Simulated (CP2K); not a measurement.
# Near-edge X-ray absorption of 2-methylpyridine by TDDFT

Where do the core excitations of 2-methylpyridine lie (N K edge), and which settings decide that?

Program: CP2K 2026.2. Level of theory: linear-response TDDFT with core-valence separation, all-electron GAPW. Results are calculated unless marked as measured.

### 1. Starting point

Bond lengths: C1–C2 1.499 Å, C2–C3 1.392 Å, C3–C4 1.392 Å, C4–C5 1.389 Å, C5–C6 1.384 Å, C2–N7 1.354 Å, C6–N7 1.351 Å, C1–H8 1.094 Å, C1–H9 1.094 Å, C1–H10 1.095 Å, C3–H11 1.085 Å, C4–H12 1.086 Å, C5–H13 1.084 Å, C6–H14 1.086 Å. Angles: C1–C2–C3 120.1°, C1–C2–N7 117.3°, C3–C2–N7 122.6°, C2–C1–H8 110.2°, C2–C1–H9 110.2°, C2–C1–H10 110.9°, H8–C1–H9 109.2°, H8–C1–H10 108.1°, H9–C1–H10 108.1°, C2–C3–C4 118.8°, C2–C3–H11 120.8°, C4–C3–H11 120.4°, C3–C4–C5 119.3°, C3–C4–H12 120.3°.

### 2. Relaxing the start structure

The start structure is a rough guess, built from the bonding pattern.

File run.inp:

```
&GLOBAL
  PROJECT mol
  RUN_TYPE GEO_OPT
  PRINT_LEVEL LOW
  PREFERRED_DIAG_LIBRARY SCALAPACK
&END GLOBAL
&MOTION
  &GEO_OPT
    OPTIMIZER BFGS
    MAX_ITER 60
    MAX_FORCE 6.0E-4
    MAX_DR 6.0E-3
    RMS_DR 3.0E-3
  &END GEO_OPT
&END MOTION
&FORCE_EVAL
  &DFT
    BASIS_SET_FILE_NAME BASIS_MOLOPT_UZH
    POTENTIAL_FILE_NAME POTENTIAL_UZH
    CHARGE 0
    &MGRID
      CUTOFF 320
      REL_CUTOFF 40
    &END MGRID
    &SCF
      EPS_SCF 1.0E-6
      MAX_SCF 60
    &END SCF
    &XC
      &XC_FUNCTIONAL PBE
      &END XC_FUNCTIONAL
    &END XC
  &END DFT
  &SUBSYS
    &CELL
      ABC 13 13 13
      PERIODIC XYZ
    &END CELL
    &TOPOLOGY
      &CENTER_COORDINATES
      &END CENTER_COORDINATES
    &END TOPOLOGY
    &COORD
      C     2.203000   -0.256700    0.146500
      C     0.709700   -0.173000    0.045200
      C     0.078800    1.068100    0.028700
      C    -1.309300    1.114400   -0.066100
      C    -2.026200   -0.073200   -0.141500
      C    -1.320500   -1.263800   -0.118700
      N     0.025500   -1.339400   -0.027400
      H     2.668600    0.249400   -0.704900
      H     2.545800    0.210700    1.074800
      H     2.536000   -1.299600    0.146800
      H     0.655500    1.985200    0.088500
      H    -1.826000    2.069600   -0.081000
      H    -3.107500   -0.072100   -0.216100
      H    -1.833400   -2.219500   -0.174900
    &END COORD
    &KIND C
      BASIS_SET TZV2P-MOLOPT-PBE-GTH-q4
      POTENTIAL GTH-PBE-q4
    &END KIND
    &KIND N
      BASIS_SET TZV2P-MOLOPT-PBE-GTH-q5
      POTENTIAL GTH-PBE-q5
    &END KIND
    &KIND H
      BASIS_SET TZV2P-MOLOPT-PBE-GTH-q1
      POTENTIAL GTH-PBE-q1
    &END KIND
  &END SUBSYS
&END FORCE_EVAL
```

Started as:

```console
OMP_NUM_THREADS=2 cp2k.psmp -i run.inp -o run.out
```

Numbers of over 12 decimals in the logs are rounded to 6 here.

Output:

```text
 [... set-up and first SCF ...]
    18 DIIS/Diag.  0.35E-06    1.6     0.00000053       -48.2281563418 -9.52E-13
  *** SCF run converged in    18 steps ***
  Electronic density on regular grids:        -36.0000000001       -0.0000000001
  Core density on regular grids:               35.9999999973       -0.0000000027
  Total charge density on r-space grids:       -0.0000000028
  Total charge density g-space grids:          -0.0000000028
  Overlap energy of the core charge distribution:               3.46179e-06
[...]
Total charge density on r-space grids:       -0.0000000024
  Total charge density g-space grids:          -0.0000000024
  Overlap energy of the core charge distribution:               3.02242e-06
  Self energy of the core charge distribution:               -114.681934
  Core Hamiltonian energy:                                     35.745825
  Hartree energy:                                              46.158190
  Exchange-correlation energy:                                -15.451070
  Total energy:                                               -48.228985
 ENERGY| Total FORCE_EVAL ( QS ) energy [hartree]            -48.228985
```

Wall time 5.1 min (2 threads of Intel Xeon Platinum 8488C (Sapphire Rapids), shared host); peak memory 1.2 GiB.

The optimisation converged. Bond lengths (Å): C1–C2 1.507, C2–C3 1.406, C2–N7 1.349, C3–C4 1.392, C4–C5 1.397, C5–C6 1.395, C6–N7 1.346, C–H 1.089 to 1.100.

### 3. N K edge, PBEh(45%), aug-cc-pVDZ

One atom of each bonding pattern is excited: N7 (bonded to 2 C).

File run.inp:

```
&GLOBAL
  PROJECT mol
  RUN_TYPE ENERGY
  PRINT_LEVEL LOW
  PREFERRED_DIAG_LIBRARY SCALAPACK
&END GLOBAL
&FORCE_EVAL
  &DFT
    BASIS_SET_FILE_NAME EMSL_BASIS_SETS
    POTENTIAL_FILE_NAME POTENTIAL
    AUTO_BASIS RI_XAS MEDIUM
    CHARGE 0
    &MGRID
      CUTOFF 300
      REL_CUTOFF 50
      NGRIDS 5
    &END MGRID
    &QS
      METHOD GAPW
    &END QS
    &POISSON
      PERIODIC NONE
      PSOLVER WAVELET
    &END POISSON
    &SCF
      SCF_GUESS ATOMIC
      EPS_SCF 1.0E-07
      MAX_SCF 60
    &END SCF
    &XC
      &XC_FUNCTIONAL
        &HYB_GGA_XC_PBEH
          _BETA 0.45
        &END HYB_GGA_XC_PBEH
      &END XC_FUNCTIONAL
      &HF
        FRACTION 0.45
        &MEMORY
          MAX_MEMORY 6000
        &END MEMORY
      &END HF
    &END XC
    &XAS_TDP
      &DONOR_STATES
        DEFINE_EXCITED BY_INDEX
        ATOM_LIST 7
        STATE_TYPES 1s
        N_SEARCH 7
        LOCALIZE
      &END DONOR_STATES
      TAMM_DANCOFF T
      N_EXCITED 30
      GRID N 150 200
      &KERNEL
        RI_REGION 3
        &XC_FUNCTIONAL
          &HYB_GGA_XC_PBEH
            _BETA 0.45
          &END HYB_GGA_XC_PBEH
        &END XC_FUNCTIONAL
        &EXACT_EXCHANGE
          FRACTION 0.45
        &END EXACT_EXCHANGE
      &END KERNEL
    &END XAS_TDP
    &LOCALIZE
    &END LOCALIZE
  &END DFT
  &SUBSYS
    &CELL
      ABC 14 14 14
      PERIODIC NONE
    &END CELL
    &TOPOLOGY
      &CENTER_COORDINATES
      &END CENTER_COORDINATES
    &END TOPOLOGY
    &COORD
      C     2.213053   -0.254719    0.156264
      C     0.712514   -0.167159    0.053177
      C     0.059954    1.077575    0.016700
      C    -1.327773    1.120560   -0.087318
      C    -2.034533   -0.083004   -0.149375
      C    -1.306834   -1.272505   -0.103319
      N     0.034542   -1.332008   -0.006217
      H     2.697779    0.258012   -0.687485
      H     2.577058    0.222479    1.077784
      H     2.523183   -1.304974    0.155994
      H     0.642279    1.997940    0.070202
      H    -1.850630    2.076837   -0.118793
      H    -3.120585   -0.102335   -0.231348
      H    -1.820007   -2.236700   -0.146267
    &END COORD
    &KIND C
      BASIS_SET aug-cc-pVDZ
      POTENTIAL ALL
    &END KIND
    &KIND N
      BASIS_SET aug-cc-pVDZ
      POTENTIAL ALL
    &END KIND
    &KIND H
      BASIS_SET aug-cc-pVDZ
      POTENTIAL ALL
    &END KIND
  &END SUBSYS
&END FORCE_EVAL
```

Output:

```text
[banner, memory and clock lines left out]
 [... set-up lines ...]
 [... banner ...]
 TOTAL NUMBERS AND MAXIMUM NUMBERS
  Total number of            - Atomic kinds:                                   3
                             - Atoms:                                         14
                             - Shell sets:                                    91
                             - Shells:                                        98
                             - Primitive Cartesian functions:                168
                             - Cartesian basis functions:                    238
                             - Spherical basis functions:                    224
  Maximum angular momentum of the orbital basis functions:                     2
 SCF PARAMETERS         Density guess:                                    ATOMIC
                        max_scf:                                              60
                        max_scf_history:                                       0
                        max_diis:                                              4
                        eps_scf:                                        1.00E-07
                        eps_scf_history:                                0.00E+00
                        eps_diis:                                       1.00E-01
                        eps_eigval:                                     1.00E-05
                        level_shift [a.u.]:                             0.000000
                        Mixing method:                           DIRECT_P_MIXING
                        No outer SCF
 Extrapolation method: initial_guess
 Number of electrons:                                                         50
 Number of occupied orbitals:                                                 25
 Number of molecular orbitals:                                                25
 Number of orbital functions:                                                224
 Number of independent orbital functions:                                    224
 SCF WAVEFUNCTION OPTIMIZATION
  Step     Update method      Time    Convergence         Total energy    Change
     1 P_Mix/Diag. 0.40E+00   27.0     2.30206045      -289.4864044612 -2.89E+02
     2 P_Mix/Diag. 0.40E+00    5.5     1.34182834      -288.3505700359  1.14E+00
     3 P_Mix/Diag. 0.40E+00    5.6     0.80177098      -287.8367000507  5.14E-01
     4 P_Mix/Diag. 0.40E+00    5.5     0.48129655      -287.5927043697  2.44E-01
     5 P_Mix/Diag. 0.40E+00    5.6     0.28632760      -287.4702264150  1.22E-01
     6 P_Mix/Diag. 0.40E+00    5.6     0.16873022      -287.4056051460  6.46E-02
     7 P_Mix/Diag. 0.40E+00    5.5     0.09840013      -287.3701262922  3.55E-02
     8 DIIS/Diag.  0.18E-02    5.5     0.07072268      -287.3500681239  2.01E-02
     9 DIIS/Diag.  0.17E-03    5.6     0.00021602      -287.3218396727  2.82E-02
    10 DIIS/Diag.  0.87E-04    5.5     0.00049322      -287.3218397542 -8.15E-08
    11 DIIS/Diag.  0.75E-04    5.6     0.00019853      -287.3218397713 -1.71E-08
    12 DIIS/Diag.  0.71E-05    5.7     0.00003157      -287.3218397794 -8.07E-09
    13 DIIS/Diag.  0.59E-05    5.7     0.00000425      -287.3218397795 -1.31E-10
    14 DIIS/Diag.  0.32E-05    5.5     0.00000179      -287.3218397795 -2.64E-11
    15 DIIS/Diag.  0.14E-05    5.3     0.00000156      -287.3218397795 -7.33E-12
    16 DIIS/Diag.  0.17E-06    5.5     0.00000044      -287.3218397795 -2.33E-12
    17 DIIS/Diag.  0.10E-06    5.1     0.00000012      -287.3218397795  0.00E+00
    18 DIIS/Diag.  0.41E-07    4.8     0.00000003      -287.3218397795  2.84E-13
  *** SCF run converged in    18 steps ***
  Electronic density on regular grids:        -36.9295623828       13.0704376172
  Core density on regular grids:               50.0000000000       -0.0000000000
  Hard and soft densities (Lebedev):         -285.1740870932     -272.1036490582
  Total Rho_soft + Rho1_hard - Rho1_soft      -50.0000004179
  Total charge density (r-space):              -0.0000004179
  Total Rho_soft + Rho0_soft (g-space):        -0.0000004918
  Overlap energy of the core charge distribution:               1.10234e-05
  Self energy of the core charge distribution:               -232.349374
  Core Hamiltonian energy:                                    -48.113493
  Hartree energy:                                              91.916482
  Exchange-correlation energy:                                 -9.478771
  Hartree-Fock Exchange energy:                               -18.071397
  GAPW| Exc from hard and soft atomic rho1:                   -14.179030
  GAPW| local Eh = 1 center integrals:                        -57.046268
  Total energy:                                              -287.321840
  !===========================================================================!
  !                              XAS TDP                                      !
  !    Starting TDDFPT driven X-rays absorption spectroscopy calculations     !
  !===========================================================================!
  # Create and initialize the XAS_TDP environment
 LOCALIZE| The spread relative to a set of orbitals is computed
 LOCALIZE| Orbitals to be localized: Those with index between          1 and        7
 LOCALIZE| Spread defined by the Berry phase operator
 LOCALIZE| Optimal unitary transformation generated by Jacobi algorithm
  XAS_TDP| Reference calculation: Restricted Closed-Shell Kohn-Sham
  XAS_TDP| Tamm-Dancoff Approximation (TDA): On
  XAS_TDP| Transition Dipole Representation: VELOCITY
  XAS_TDP| EPS_PGF_XAS: 1.0E-05 (= EPS_PGF_ORB)
  XAS_TDP| EPS_FILTER: 1.0E-10
  XAS_TDP| Radial Grid(s) Info: Kind,  na,  nr
                                   N, 150, 200
  XAS_TDP| RI Region's Radius:  3.00 Ang
  XAS_TDP| XC Kernel Functional(s) used for the kernel:
 [... set-up lines ...]
  XAS_TDP| Exact Exchange Kernel: Yes
  EXACT_EXCHANGE| Scale: 0.450
  EXACT_EXCHANGE| Potential : Coulomb
  EXACT_EXCHANGE| EPS_SCREENING: 1.0E-08
  XAS_TDP| Overlap matrix occupation:  1.00
  # Localizing core orbitals for better identification
    Spread Functional     sum_in -w_i ln(|z_in|^2)    sum_in w_i(1-|z_in|^2)
                          sum_in w_i(1-|z_in|^2)/n
    Initial Spread (Berry) :                 1.0295470075        1.0271625630
                                             0.1467375090
    Localization by iterative Jacobi rotation
    Localization  for spin   1 converged in      3 iterations
    Spread Functional     sum_in -w_i ln(|z_in|^2)    sum_in w_i(1-|z_in|^2)
                          sum_in w_i(1-|z_in|^2)/n
    Total Spread (Berry) :                   0.6615545629        0.6609610523
                                             0.0944230075
  # Diagonalize localized MOs wrt the KS matrix in the subspace of each excited
    atom for better donor state identification.
  # Assign the relevant subset of the    7  lowest energy MOs to excited atoms
                    Associated    Associated        Distance to   MO spread (Ang^2)
  Spin  MO index    atom index     atom kind    MO center (Ang)   -w_i ln(|z_ij|^2)
     1         1             7             N          1.764E-04           1.985E-02
  # Integrating the xc kernel on the atomic grids ...
      Excited atom, natoms in RI_REGION:
                 7                    9
  # Computing the RI 3-center Coulomb integrals ...
  # Computing the RI 3-center Exchange integrals for batch    1(/   1) of 1 atoms of kind: N
  # Start of calculations for donor state of type 1s for atom   7 of kind N
    The following localized MO(s) have been associated with the donor state(s)
    based on the overlap with the components of a minimal STO basis:
                                             Spin   MO index     overlap(sum)
                                                1          1          0.99107
    The next best overlap for spin 1 is 0.00000 for MO with index    1
    Mulliken population analysis retricted to the associated MO(s) yields:
                                                  Spin  MO index     charge
                                                     1         1      0.991
    Calculations done:
    First singlet XAS excitation energy (eV):                394.872485
  !===========================================================================!
  !     End of TDDFPT driven X-rays absorption spectroscopy calculations      !
  !===========================================================================!
 ENERGY| Total FORCE_EVAL ( QS ) energy [hartree]           -287.321840
```

Wall time 2.2 min (2 threads); peak memory 2.8 GiB.

224 basis functions. The leading line of an atom is its first one with 35 % of the strongest within 2.5 eV of its lowest line over the strength cut. The first lines with a strength over 0.0015, states within 0.01 eV together:

```tsv
atom	energy (eV)	states	strength, one atom
N7 (bonded to 2 C)	394.87	1	0.0505
	399.63	1	0.0023
	400.74	1	0.0029
	401.29	1	0.0015
	401.30	1	0.0017
	401.68	2	0.0043
	401.84	1	0.0033
```

On this uncorrected scale the thresholds (GW2X ionisation energy less its shift, from the run below) lie at N7 400.4 eV; lines above them are discretised continuum.

Broadened with Gaussians of full width 0.5 eV, alike atoms added (oscillator strength per eV; rows of zeros left out):

```tsv
E (eV)	sum
394.25	0.001
394.50	0.021
394.75	0.080
395.00	0.079
395.25	0.020
395.50	0.001
399.25	0.001
399.50	0.004
399.75	0.004
400.00	0.002
400.25	0.003
400.50	0.005
400.75	0.006
401.00	0.006
401.25	0.008
401.50	0.012
401.75	0.019
402.00	0.018
402.25	0.010
402.50	0.007
402.75	0.010
403.00	0.016
403.25	0.019
403.50	0.018
403.75	0.012
```

### 4. GW2X correction, N K edge

Changed: GW2X switched on. The orbitals of the earlier run with this functional and basis are copied in, so most of the SCF is skipped.

Changes to run.inp since step 3:

```diff
@@ -25,3 +25,3 @@
     &SCF
-      SCF_GUESS ATOMIC
+      SCF_GUESS RESTART
       EPS_SCF 1.0E-07
@@ -64,2 +64,4 @@
       &END KERNEL
+      &GW2X
+      &END GW2X
     &END XAS_TDP
```

Output:

```text
 [... SCF ...]
 Total energy:                                              -287.321840
 [...]
  # Start of calculations for donor state of type 1s for atom   7 of kind N
    The following localized MO(s) have been associated with the donor state(s)
    based on the overlap with the components of a minimal STO basis:
                                             Spin   MO index     overlap(sum)
                                                1          1          0.99107
    The next best overlap for spin 1 is 0.00000 for MO with index    1
    Mulliken population analysis retricted to the associated MO(s) yields:
                                                  Spin  MO index     charge
                                                     1         1      0.991
    - GW2X correction for donor MO with spin  1 and MO index    1:
                             iteration                convergence (eV)
                                     1                       13.878103
                                     2                        4.085487
                                     3                        0.116202
                                     4                        0.000076
      Final GW2X shift for this donor MO (eV):   4.707824
    Calculations done:
    First singlet XAS excitation energy (eV):                399.580309
    Ionization potentials for XPS (GW2X):                    405.116221
  !===========================================================================!
  !     End of TDDFPT driven X-rays absorption spectroscopy calculations      !
  !===========================================================================!
 ENERGY| Total FORCE_EVAL ( QS ) energy [hartree]           -285.751301
```

Elapsed: 43 s, on 2 threads; peak memory 2.9 GiB; 75 s of CPU time.

The closing ENERGY line (-285.751 Ha) differs from the SCF total energy (-287.322 Ha); it is printed after the GW2X step and isn't used here.

Against PBEh(45%) in aug-cc-pVDZ, the leading line moves by +4.71 eV, to 399.58 eV.

```tsv
atom	GW2X shift (eV)	core ionisation energy (eV)	leading line (eV)	term value (eV)
N7	4.71	405.12	399.58	5.54
```

### 5. Another functional, N K edge

Changed: functional from PBEh(45%) to PBEh(60%).

Changes to run.inp since step 3:

```diff
@@ -32,3 +32,3 @@
         &HYB_GGA_XC_PBEH
-          _BETA 0.45
+          _BETA 0.60
         &END HYB_GGA_XC_PBEH
@@ -36,3 +36,3 @@
       &HF
-        FRACTION 0.45
+        FRACTION 0.6
         &MEMORY
@@ -57,3 +57,3 @@
           &HYB_GGA_XC_PBEH
-            _BETA 0.45
+            _BETA 0.60
           &END HYB_GGA_XC_PBEH
@@ -61,3 +61,3 @@
         &EXACT_EXCHANGE
-          FRACTION 0.45
+          FRACTION 0.6
         &END EXACT_EXCHANGE
```

Output:

```text
 [... SCF ...]
 Total energy:                                              -287.345689
 [...]
  # Start of calculations for donor state of type 1s for atom   7 of kind N
    The following localized MO(s) have been associated with the donor state(s)
    based on the overlap with the components of a minimal STO basis:
                                             Spin   MO index     overlap(sum)
                                                1          1          0.99253
    The next best overlap for spin 1 is 0.00000 for MO with index    1
    Mulliken population analysis retricted to the associated MO(s) yields:
                                                  Spin  MO index     charge
                                                     1         1      0.992
    Calculations done:
    First singlet XAS excitation energy (eV):                399.676333
  !===========================================================================!
  !     End of TDDFPT driven X-rays absorption spectroscopy calculations      !
  !===========================================================================!
 ENERGY| Total FORCE_EVAL ( QS ) energy [hartree]           -287.345689
```

Run time: 2.2 min. Hardware: 2 threads; peak memory 2.8 GiB.

Against PBEh(45%) in aug-cc-pVDZ, the leading line moves by +4.81 eV, to 399.68 eV; the strength of N7's goes from 0.0505 to 0.0586. The next line of N7 over the strength cut lies 6.14 eV higher, against 4.76.

(Continued in part 2 of 2.)

[Banner, clock and machine lines of the logs are left out without a mark of their own.]

[Logs are printed without paths, hosts, clocks, repeated set-up lines and the standing remarks that a program may print on its own settings, such as how far it seeks lower states.]

[Hosts, paths, dates, database ids (printed as entryN), source tags and the programs' standing remarks are cut or masked in the printed files.]
